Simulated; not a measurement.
Computed results, one entry a study.

## Simulated STM of Cu(100)-c(2x2)-Ge, bridge site

The cell holds 9 atoms: 8 Cu and 1 Ge. Cell: a = 3.610 Å, b = 3.610 Å, c = 24.646 Å, α = 90.0°, β = 90.0°, γ = 90.0°. Vacuum lies along c.

* method: plane-wave DFT, PBE-D3(BJ), built-in PAW; Tersoff-Hamann images (and 1 further level or step)
* program: unnamed code
* settings of one run: cutoff 420 eV, 16×16×1 k-mesh, Fermi-Dirac occupations, smearing width 0.05 eV, surface Cu(100)-c(2x2)-Ge, bridge site, biases (-0.2, -0.7, -1.5, 0.2, 0.7, 1.5) V, heights (3.5) Å, PAW set soft 2
* cost: 4 runs, 6 min in all on 4 threads of Arm Neoverse V1, shared host (the runs of this entry)
* notes: The program’s warnings: xc potential rough in thin density. The in-plane cell was held at the value typed in, not relaxed. Spin-orbit coupling is left out.
* work function: 4.62 eV
* filled states, sample bias -0.2 V, setpoint the mean density at 3.5 Å: corrugation 0.38 Å, highest over Ge
* filled states, sample bias -0.7 V, setpoint the mean density at 3.5 Å: corrugation 0.30 Å, highest over Ge
* filled states, sample bias -1.5 V, setpoint the mean density at 3.5 Å: corrugation 0.32 Å, highest over Ge
* empty states, sample bias +0.2 V, setpoint the mean density at 3.5 Å: corrugation 0.57 Å, highest over Ge
* empty states, sample bias +0.7 V, setpoint the mean density at 3.5 Å: corrugation 0.41 Å, highest over Ge
* empty states, sample bias +1.5 V, setpoint the mean density at 3.5 Å: corrugation 0.38 Å, highest over Ge

The bright spots lie over Ge in the filled states and over Ge in the empty states, with corrugations from 0.30 to 0.57 Å. Between 3 and 5 Å the density falls as exp(−2κz) with κ from 1.10 to 1.25 Å⁻¹, so the current drops by a factor of 9.0 to 12 per ångström.

[Hosts, paths, dates, database ids (printed as entryN), source tags and the programs' standing remarks are cut or masked in the printed files.]
